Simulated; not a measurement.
# What other settings do to the phonons of CaI2 monolayer (1T)

Wanted: the effect of changed and faulty phonon settings on CaI2 monolayer (1T).

Method: DFT LDA, scalar-relativistic, plane waves, PAW; PAW set soft_1.

## (1) Starting point

The cell holds 3 atoms: 1 Ca and 2 I. Its edges and angles: a = 4.346 Å, b = 4.346 Å, c = 30.400 Å, α = 90.0°, β = 90.0°, γ = 120.0°. Vacuum lies along c.

## (2) Zone-centre response

The cell comes from relaxations at this level that are not shown. The zone centre comes first: it holds the modes that light can see, as far as symmetry allows. The response to a homogeneous field gives the Born charges and the dielectric tensor, and its change with displacement the Raman tensors.

input.yaml

```yaml
crystal:
  lattice:
    - [4.3461027275, 0.0, 0.0]
    - [-2.1730513637, 3.7638353694, 0.0]
    - [0.0, 0.0, 30.4]
  atoms:
    - { symbol: Ca, position: [0.0, 0.0, 0.3289473684] }
    - { symbol: I, position: [0.3333333333, 0.6666666667, 0.3866063898] }
    - { symbol: I, position: [0.6666666667, 0.3333333333, 0.2712883471] }
  periodic: [true, true, false]
kpoints:
  mp_grid: { grid: [6, 6, 1] }
hamiltonian:
  xc: lda
  pseudopotentials: { kind: paw, paw: { folder: soft_1 }, xc_functional: pbe }
scf:
  occupations: { method: fixed }
output:
  eigenvalues: true
phonons:
  method: dfpt
  dielectric: true
  raman: true
```

Launch:

```
$ dft run input.yaml --threads 4 --pin off --max-ram 16384MiB --backend cpu --events-out ev --progress --plain --runs-dir out
```

Numbers of over 12 decimals in the logs are rounded to 6 here.

Log:

```text
Warning: phonons.dielectric: true without phonons.rigid_motions: the static dielectric tensor ε⁰ will be withheld (ε∞, Z* and the rows of modes are given); for a crystal or a slab, whose only rigid motions are the translations, set phonons.rigid_motions: translations
Warning: crystal.symmetry: narrowed to the stabiliser of the run's FFT grids — unitary ops 12 → 6. A phonons.method: dfpt run fills in the rows of the dynamical matrix that it does not solve by its symmetry operations, which is exact only for operations that map its FFT grids onto themselves: filled in by any other, the frequencies could depend on the order in which like atoms are typed, or, by more than the grids' own error, on where the crystal sits among the grids' points. Excluded: 6 operations. The run can therefore solve more perturbations, solve them on more k-points, or both, and cost more. [rest of the remark cut]
Engine: dft, aarch64-unknown-linux-gnu
Pseudopotentials: kind: paw
Pseudopotential: Ca, paw, valence charge 10, recommended cutoff 420 eV (normal), soft_1/Ca.paw
Pseudopotential: I, paw, valence charge 17, recommended cutoff 420 eV (normal), soft_1/I.paw
Functional definition: SPW92
  exchange = slater_x
  correlation = pw_c
Crystal: 3 atoms, lattice volume = 497.284 Å³
Basis set: ecut = 420 eV, 9779 PW (Γ), exchange–correlation on 60×60×432 points (8 copies of the dense FFT grid, shifted against one another)
Bands: 27, of which v1, the nominal top of the filled ones, is band 22 counted from 1 (21 counted from 0)
Symmetry: 12 space group operations
k-points: 13 of 36 (irreducible under 2 space group operations, time reversal used)
Non-local potential: Ca, projectors of the file, l = 0: 3, l = 1: 2, l = 2: 2
Non-local potential: I, projectors of the file, l = 0: 2, l = 1: 2, l = 2: 2, l = 3: 1
PAW form: soft (Blöchl's): semilocal exchange-correlation on the pseudo side does not see the compensation charge
PAW frozen core: Ca, regenerated for the run's functional, and the local potential with it (the file was generated under x = pbe(κ = 0.804, μ = 0.219515), c = pbe(β = 0.066725))
PAW frozen core: I, regenerated for the run's functional, and the local potential with it (the file was generated under x = pbe(κ = 0.804, μ = 0.219515), c = pbe(β = 0.066725))
PAW one-centre angular grid: Ca, 110 points (default); XC on 64 Gauss nodes
PAW one-centre angular grid: I, 590 points (default); XC on 64 Gauss nodes
Initial density: superposition of atomic densities (neutral atoms: chi_scale 0, normalization atom)
Initial wavefunctions: pseudopotential atomic-orbital guess
Functional: x = slater, c = lda
iter 1 solved again at ethr=1.42e-3 eV; its pass at ethr=3.10e-3 eV (dr2=6.24e-1 eV) is discarded
SCF iter   1: F=—  HF=-16489.469644 eV  |F-HF|=—  |Δ(HF+E_count)|=         —  Δρ=6.89e-3  dr2=6.37e-1  ethr=1.42e-3  ⟨swp⟩=1.7  Hψ=2734  notcnv=0  defer=34
preconditioner: auto → Resta (q_TF=auto, 1.821 Å⁻¹)  ε∞=1.5  [insulator: Δε(μ)=3.462 eV  Ē_g=9.383 eV  n_scr=58 (ndim 8)  ℏωp=6.7 eV  f_vac=0.750  ε∞_Penn≈1.5  vacuum switching on, ρ_ref=6.4e-3 e/Å³]
SCF iter   2: F=—  HF=-16489.325988 eV  |F-HF|=—  |Δ(HF+E_count)|=   1.44e-1  Δρ=3.17e-3  dr2=9.07e-2  ethr=1.42e-3  ⟨swp⟩=5.5  Hψ=676  notcnv=0  defer=37
SCF iter   3: F=—  HF=-16489.313743 eV  |F-HF|=—  |Δ(HF+E_count)|=   1.22e-2  Δρ=1.47e-3  dr2=1.39e-2  ethr=2.06e-4  ⟨swp⟩=4.5  Hψ=656  notcnv=0  defer=38
SCF iter   4: F=—  HF=-16489.312940 eV  |F-HF|=—  |Δ(HF+E_count)|=   8.03e-4  Δρ=3.10e-4  dr2=3.56e-4  ethr=3.16e-5  ⟨swp⟩=5.4  Hψ=715  notcnv=0  defer=38
SCF iter   5: F=—  HF=-16489.313094 eV  |F-HF|=—  |Δ(HF+E_count)|=   1.54e-4  Δρ=1.22e-4  dr2=3.40e-5  ethr=8.09e-7  ⟨swp⟩=3.9  Hψ=784  notcnv=0  defer=36
SCF iter   6: F=—  HF=-16489.313102 eV  |F-HF|=—  |Δ(HF+E_count)|=   8.10e-6  Δρ=2.16e-5  dr2=1.66e-6  ethr=7.73e-8  ⟨swp⟩=2.2  Hψ=628  notcnv=0  defer=36
SCF iter   7: F=—  HF=-16489.313242 eV  |F-HF|=—  |Δ(HF+E_count)|=   1.40e-4  Δρ=6.38e-6  dr2=8.19e-8  ethr=3.78e-9  ⟨swp⟩=2.9  Hψ=738  notcnv=0  defer=36
SCF iter   8: F=—  HF=-16489.313242 eV  |F-HF|=—  |Δ(HF+E_count)|=   2.78e-8  Δρ=1.76e-6  dr2=7.44e-9  ethr=1.86e-10  ⟨swp⟩=2.6  Hψ=655  notcnv=0  defer=36
SCF iter   9: F=—  HF=-16489.313242 eV  |F-HF|=—  |Δ(HF+E_count)|=   2.27e-9  Δρ=2.45e-7  dr2=2.25e-10  ethr=1.69e-11  ⟨swp⟩=2.9  Hψ=710  notcnv=0  defer=36
SCF iter  10: F=-16489.313242 eV  HF=-16489.313242 eV  |F-HF|=8.37e-11  |Δ(HF+E_count)|=  2.33e-10  Δρ=4.36e-8  dr2=7.35e-12  ethr=1.00e-12  ⟨swp⟩=33.0  Hψ=4322  notcnv=0
SCF 1 converged in 10 iterations: F = -16489.313242 eV  dr2 = 7.35e-12
  greatest PAW one-centre occupation: 0.999 electrons in one spin orbital (limit 2), on the I atom at site 2 (counted from 0), in its partial waves of l = 2
DFPT response loops at Γ: preconditioner auto → none (the input reference at scf.mixing.eps_inf says where Resta's filter doesn't serve); β = 0.50; Broyden in place of MSR1
── the response to a field inside a basis, on 8×8×1 k-points: an SCF that follows is theirs, and a resumed run solves both again ──
Bands: 23, of which v1, the nominal top of the filled ones, is band 22 counted from 1 (21 counted from 0)
k-points: 20 of 64 (irreducible under 2 space group operations, time reversal used)
Initial density: handed on by an earlier stage of this run
Initial wavefunctions: pseudopotential atomic-orbital guess (no wavefunctions were taken with the density)
Eigensolver: Dense (20 Hₖ)
SCF iter   1: F=—  HF=-16489.295959 eV  |F-HF|=—  |Δ(HF+E_count)|=         —  Δρ=5.35e-5  dr2=4.89e-6  ethr=1.00e-1
preconditioner: auto → Resta (q_TF=auto, 1.821 Å⁻¹)  ε∞=1.7  [insulator: Δε(μ)=3.603 eV  Ē_g=7.786 eV  n_scr=58 (ndim 8)  ℏωp=6.7 eV  f_vac=0.756  ε∞_Penn≈1.7  vacuum switching on, ρ_ref=4.4e-3 e/Å³]
SCF iter   2: F=—  HF=-16489.295961 eV  |F-HF|=—  |Δ(HF+E_count)|=   2.09e-6  Δρ=2.62e-5  dr2=1.08e-6  ethr=1.11e-8
SCF iter   3: F=—  HF=-16489.295962 eV  |F-HF|=—  |Δ(HF+E_count)|=   9.56e-7  Δρ=4.07e-6  dr2=1.90e-7  ethr=2.45e-9
SCF iter   4: F=—  HF=-16489.295962 eV  |F-HF|=—  |Δ(HF+E_count)|=   1.52e-8  Δρ=1.01e-6  dr2=4.48e-9  ethr=4.31e-10
SCF iter   5: F=—  HF=-16489.295962 eV  |F-HF|=—  |Δ(HF+E_count)|=   4.46e-9  Δρ=2.16e-7  dr2=2.74e-10  ethr=1.02e-11
SCF iter   6: F=-16489.295962 eV  HF=-16489.295962 eV  |F-HF|=5.46e-11  |Δ(HF+E_count)|=  2.47e-10  Δρ=4.98e-8  dr2=7.82e-12  ethr=1.00e-12
SCF 1 converged in 6 iterations: F = -16489.295962 eV  dr2 = 7.82e-12
  greatest PAW one-centre occupation: 0.999 electrons in one spin orbital (limit 2), on the I atom at site 1 (counted from 0), in its partial waves of l = 2
DFPT response loops at Γ: mixed as the last ones told, above
DFPT response loops at Γ: mixed as the last ones told, above
SCF converged after 10 iterations
Free energy (F): -16489.313242 eV
Harris-Foulkes:  -16489.313242 eV  (|F-HF|=8.37e-11)
Internal energy: -16489.313242 eV  (E = F + TS)
E sigma→0 (E₀):  -16489.313242 eV
Fermi energy:    -6.735833 eV
--- Per-component energies (eV) ---
  E_band       = -1420.965454
  E_kinetic    = 574.747598
  E_local      = -66529.139781  (includes V_loc(G=0)·N_el)
  E_nonlocal   = 338.435602
  E_hartree    = 32658.572691
  E_xc         = -341.378922
  E_vxc        = -380.807207  (∫ρ·V_xc dr)
  E_paw        = -10079.933512  (= ΣΔE_a)
  E_vpaw       = -741.342259  (= ΣTr[D̂ρ^β])
  E_aug_tail   = -0.004908  (compensation charges beyond the density's cutoff)
  E_ewald      = 26887.542442
  E_core_change = 1.845547  (= ΣΔE_core)
  E_smearing   = -0.000000  (= −TS)
  E_closure    = 0.000000  (closes the sum)
  Σ components = -16489.313242   (vs F -16489.313242, Δ=0.00e0)
--- Band table (eV; the first three rows and the last of 13) ---
  k-point 0: bands = [... 18 lower, -7.4791, -7.2935, -6.7358, -6.7358, -2.3260, -2.2468, -2.2468, -1.8807, ... 1 higher]
  k-point 1: bands = [... 18 lower, -7.5094, -7.4664, -7.1039, -6.9392, -2.5674, -1.9364, -1.9243, -1.5073, ... 1 higher]
  k-point 2: bands = [... 18 lower, -8.0435, -7.5616, -7.3105, -7.2949, -3.0154, -1.5353, -1.3870, -1.0010, ... 1 higher]
  k-point 12: bands = [... 18 lower, -8.0059, -7.8027, -7.7127, -7.4870, -2.6440, -1.7019, -1.2272, -0.8779, ... 1 higher]
--- Phonons (Γ-DFPT): 6 representative perturbations + reference, on 13 of 36 k-points (Σ response iterations 25) ---
  ASR residual: 8.319e-5 → 0.000e0 eV/Å²; symmetrization residual: 1.192e-5 eV/Å²
  The last average, over the group as it would stand without the narrowing to the FFT grids, took up to 8.065e-6 eV/Å² of the zone centre's force constants
  ASR residual per site (eV/Å²): 6.67e-5 8.32e-5 8.22e-5
  Γ frequencies (cm⁻¹): 0.00 0.00 0.00 71.48 71.48 92.07 166.94 166.94 234.77
  ε∞ (high-frequency dielectric tensor):
        1.707028     0.000000     0.000000
        0.000000     1.707028    -0.000000
        0.000000    -0.000000     1.170214
  α∞ (the layer's polarisability for a field applied outside it; Å, Gaussian; ε∞ is over the cell's 30.400 Å):
        1.710410     0.000000     0.000000
        0.000000     1.710410    -0.000000
        0.000000    -0.000000     0.411775
  ε⁰ (static dielectric tensor): not given — the deck does not say what the cell's rigid motions are, and on a molecule in a box or a wire the rigid rotations would enter the sum over the modes at Γ. For a crystal or a slab, whose only rigid motions are the translations, set phonons.rigid_motions: translations.
  Born effective charges Z* (e; rows j = field, columns β = displacement):
    site 0:
         2.42152    0.00000    0.00000
         0.00000    2.42152    0.00000
        -0.00000    0.00000    0.41197
    site 1:
        -1.21076   -0.00000   -0.00000
         0.00000   -1.21076   -0.00000
         0.00000   -0.00000   -0.20598
    site 2:
        -1.21076   -0.00000    0.00000
        -0.00000   -1.21076   -0.00000
         0.00000   -0.00000   -0.20598
  Z* charge neutrality: 2.113e-3 e pre-enforcement
  solved inside a basis spanned on kpoints, on 8×8×1 k-points: ε∞ is read to err by 3.9e-3, Z* by 1.9e-2 e (field_mesh: kpoints solves on kpoints); Z* is corrected for what the basis lacks
  Raman tensors (in the event stream and the table raman_tensors.tsv): an entry may err by 2.6e-1 Å², one of the second-order susceptibility by 3.5e-21 pm/V (basis, points and sum rule); their sum over the sites missed zero by 2.220e-16 Å² ahead of its enforcement
  optical modes at Γ without the LO–TO term, one row a degenerate level:
      ω (cm⁻¹)  modes    IR ((D/Å)²/amu)  static Raman (Å⁴/amu)  depolarisation
         71.48      2             0.0000                 1.3751           0.750
         92.07      1             0.0000                 1.3071           0.009
        166.94      2             7.8169                 0.0000               —
        234.77      1             0.1131                 0.0000               —
```

Wall time 7.8 min (4 threads of Arm Neoverse N1, shared host); peak memory 3 GiB.

Numbers from this step:

```
gap on the k-mesh                                       : 3.545 eV
sum-rule residual before enforcement                    : 8.32e-5 eV/Å²
miss of the charge sum rule                             : 0.002113 e
estimated error of the dielectric tensor                : 0.003865
estimated error of the Born charges                     : 0.01874 e
point group                                             : -3m
area per atom                                           : 5.453 Å²
highest optical mode at the zone centre (no LO-TO term) : 234.8 cm⁻¹
lowest optical zone-centre mode                         : 71.48 cm⁻¹
largest Born charge (third of the trace)                : 1.752 e
```

Without the LO-TO term. Patterns of degenerate modes are one choice out of their space. The modes at Γ (shares of kinetic energy by element, %):

| mode | frequency (cm⁻¹) | symmetry | Ca % | I % |
| --- | --- | --- | --- | --- |
| 1 | 0.0 | acoustic | 14 | 86 |
| 2 | 0.0 | acoustic | 14 | 86 |
| 3 | 0.0 | acoustic | 14 | 86 |
| 4 | 71.5 | Eg | 0 | 100 |
| 5 | 71.5 | Eg | 0 | 100 |
| 6 | 92.1 | A1g | 0 | 100 |
| 7 | 166.9 | Eu | 86 | 14 |
| 8 | 166.9 | Eu | 86 | 14 |
| 9 | 234.8 | A2u | 86 | 14 |

Displacements in mode 4 (71.5 cm⁻¹), the largest set to 1:
```
Ca1  0.00  0.00  0.00
I2   1.00  0.09  0.00
I3  -1.00 -0.09  0.00
```

Displacements in mode 9 (234.8 cm⁻¹), the largest set to 1:
```
Ca1  0.00  0.00  1.00
I2   0.00  0.00 -0.16
I3   0.00  0.00 -0.16
```

Before it was imposed, the acoustic sum rule was missed by 8.3e-5 eV/Å² and the charge sum rule by 0.0021 e. Small misses are needed for a sound result but don't prove that mesh and cutoff are converged. The lowest optical mode is real, 71.5 cm⁻¹.

## (3) The dispersion

Stability and thermal properties need the whole zone. Linear response on a 3×3×1 q mesh gives force constants as far as a supercell of that size would, and the tensors from the zone-centre run are typed in so that the long-range dipole term is interpolated apart.

input.yaml, the sections that differ from step 2:

```yaml
phonons:
  method: dfpt
  qmesh: [3, 3, 1]
  temperatures: { t_max: 1000, t_step: 50 }
  qpath:
    path:
      - [0.0, 0.0, 0.0]
      - [0.5, 0.0, 0.0]
      - [0.33333333, 0.33333333, 0.0]
      - [0.0, 0.0, 0.0]
    npoints: 10
  isolated: true
  non_analytic_term:
    high_frequency_dielectric_tensor: [[1.707, 0.0, 0.0], [0.0, 1.707, 0.0], [0.0, 0.0, 1.1702]]
    born_effective_charges:
      - { species: Ca, tensor: [[2.4215, 0.0, 0.0], [0.0, 2.4215, 0.0], [0.0, 0.0, 0.412]] }
      - { species: I, tensor: [[-1.2108, 0.0, 0.0], [0.0, -1.2108, 0.0], [0.0, 0.0, -0.206]] }
      - { species: I, tensor: [[-1.2108, 0.0, 0.0], [0.0, -1.2108, 0.0], [0.0, 0.0, -0.206]] }
    source: "zone-centre run at this cell"
# crystal, kpoints, hamiltonian, scf, output: as in step 2
```

Log:

```text
Warning: phonons: the dynamical matrix that this run interpolates holds no multipole term above the dipole-dipole one, and a site of this crystal is no centre of inversion, so its interpolated transverse optical and acoustic branches and sound speeds can stay off near Gamma, and the density of states and the thermodynamics with them. What a run solves at a wave vector of phonons.qpoints, Gamma apart, where the deck admits one, is free of this, and under fd what a larger phonons.supercell samples
[...]
Crystal: 3 atoms, lattice volume = 497.284 Å³
Basis set: ecut = 420 eV, 9779 PW (Γ), exchange–correlation on 60×60×432 points (8 copies of the dense FFT grid, shifted against one another)
Bands: 27, of which v1, the nominal top of the filled ones, is band 22 counted from 1 (21 counted from 0)
Symmetry: 12 space group operations
k-points: 7 of 36 (irreducible under 6 space group operations, time reversal used)
[...]
SCF iter  10: F=-16489.313242 eV  HF=-16489.313242 eV  |F-HF|=2.55e-11  |Δ(HF+E_count)|=  1.56e-10  Δρ=3.17e-8  dr2=3.61e-12  ethr=1.00e-12  ⟨swp⟩=31.9  Hψ=2331  notcnv=0
SCF 1 converged in 10 iterations: F = -16489.313242 eV  dr2 = 3.61e-12
[...]
NSCF: frozen V_eff on 7 k-points
[...]
DFPT response loops at q = (0, 0, 0) (fractional): preconditioner auto → none (the input reference at scf.mixing.eps_inf says where Resta's filter doesn't serve); β = 0.50; Broyden in place of MSR1
[...]
SCF converged after 10 iterations
Free energy (F): -16489.313242 eV
[...]
Internal energy: -16489.313242 eV  (E = F + TS)
E sigma→0 (E₀):  -16489.313242 eV
Fermi energy:    -6.735834 eV
[...]
--- Band table (eV; the first three rows and the last of 7) ---
  k-point 0: bands = [... 18 lower, -7.4791, -7.2935, -6.7358, -6.7358, -2.3260, -2.2468, -2.2468, -1.8807, ... 1 higher]
  k-point 1: bands = [... 18 lower, -7.5094, -7.4664, -7.1039, -6.9392, -2.5674, -1.9364, -1.9243, -1.5073, ... 1 higher]
  k-point 2: bands = [... 18 lower, -8.0435, -7.5616, -7.3105, -7.2949, -3.0154, -1.5353, -1.3870, -1.0010, ... 1 higher]
  k-point 6: bands = [... 18 lower, -8.6318, -8.0229, -7.6459, -7.6459, -1.9167, -1.7326, -1.7326, -0.6895, ... 1 higher]
--- Phonons (Γ-DFPT): 6 representative perturbations + reference (Σ response iterations 27) ---
  ASR residual: 1.430e-4 → 0.000e0 eV/Å²; symmetrization residual: 5.569e-5 eV/Å²
[...]
ASR residual per site (eV/Å²): 1.43e-4 1.08e-4 1.08e-4
  Γ frequencies (cm⁻¹): 0.00 0.00 0.00 71.48 71.48 92.07 166.94 166.94 234.77
--- Phonons (arbitrary-q DFPT): 3 irreducible q on the 3×3×1 mesh ---
  q = [0.0000, 0.0000, 0.0000] (star 1, of the zone-centre solve; hermiticity 1.59e-5, symmetrization 8.50e-11, taken by the last average 1.15e-6): -0.00 -0.00 0.00 71.48 71.48 92.07 166.94 166.94 234.77
  q = [0.0000, 0.3333, 0.0000] (star 6, 9 solved perturbations on 21 of 36 k-point pairs; hermiticity 1.53e-5, symmetrization 2.92e-10, taken by the last average 1.31e-6): 27.16 38.51 59.70 71.12 83.08 89.92 168.53 178.03 219.87
  q = [0.3333, 0.3333, 0.0000] (star 2, 6 solved perturbations in 93 linear systems a pass and spin channel, the states on 21 of 36 k-point pairs; hermiticity 1.19e-5, symmetrization 1.67e-6, taken by the last average 2.36e-6): 36.64 64.06 64.06 76.53 76.53 87.53 165.43 195.69 195.69
  sum rule: each row above includes the acoustic sum rule's correction from the zone centre's row sums; it moved no ω² by more than (0.99 cm⁻¹)²
  mesh force constants: q→R imaginary residual 0.00e0; ASR residual 1.430e-4 → 0.000e0 eV/Å²; symmetrization residual 2.665e-15 eV/Å²
  interpolated dispersion: 31 rows × 9 modes
  density of states and harmonic sums: on the 18×18×1 q-mesh, interpolated from the force constants of a 3×3×1 supercell (with the dipole–dipole term of supplied tensors)
  largest difference from the sums on the solved wave vectors: F 1.10e-1 eV, S 1.37e-4 and C_V 2.63e-5 eV/K
  zero-point energy: 0.057899 eV/cell   skipped modes (ω ≤ 0): 4, of them read as no rigid motion or as one in doubt: 1 (1.852e-2 modes/cell left out, lowest -0.64 cm⁻¹)   left out of the sums: 3.09e-3 of the cell's modes: C_V's classical limit lies that fraction below 3 k_B per atom; for a crystal, a wire or a layer, F and S can be off by more, and a phonons.interpolated_qmesh denser along its periods is the remedy for the sampling
```

Elapsed: 4.7 min, on 4 threads; peak memory 1.4 GiB; 18 min of CPU time.

Numbers from this step:

| Item | Value |
| --- | --- |
| sum-rule residual before enforcement | 1.43e-4 eV/Å² |
| lowest frequency on the path | -0.8400 cm⁻¹ |
| highest frequency on the path or at a solved wavevector | 234.8 cm⁻¹ |
| lowest mode on the q mesh (acoustic modes at Γ apart) | 27.16 cm⁻¹ |

Frequencies (cm⁻¹) solved at each irreducible wavevector; negative means imaginary. Frequencies by wavevector, by row:

| q in reciprocal lattice units | star | mode 1 | mode 2 | mode 3 | mode 4 | mode 5 | mode 6 | mode 7 | mode 8 | mode 9 |
| --- | --- | --- | --- | --- | --- | --- | --- | --- | --- | --- |
| 0 0 0 | 1 | 0 | 0 | 0 | 71.5 | 71.5 | 92.1 | 166.9 | 166.9 | 234.8 |
| 0 0.3333 0 | 6 | 27.2 | 38.5 | 59.7 | 71.1 | 83.1 | 89.9 | 168.5 | 178 | 219.9 |
| 0.3333 0.3333 0 | 2 | 36.6 | 64.1 | 64.1 | 76.5 | 76.5 | 87.5 | 165.4 | 195.7 | 195.7 |

Symmetry leaves 3 wavevectors to solve. The lowest mode among them, the acoustic zeros apart, lies at q = (0, 0.333, 0) and is real, 27.2 cm⁻¹.

(Part 1 of 2 ends here.)

[Logs are printed without paths, hosts, clocks, repeated set-up lines and the standing remarks that a program may print on its own settings, such as how far it seeks lower states.]

[Hosts, paths, dates, database ids (printed as entryN), source tags and the programs' standing remarks are cut or masked in the printed files.]
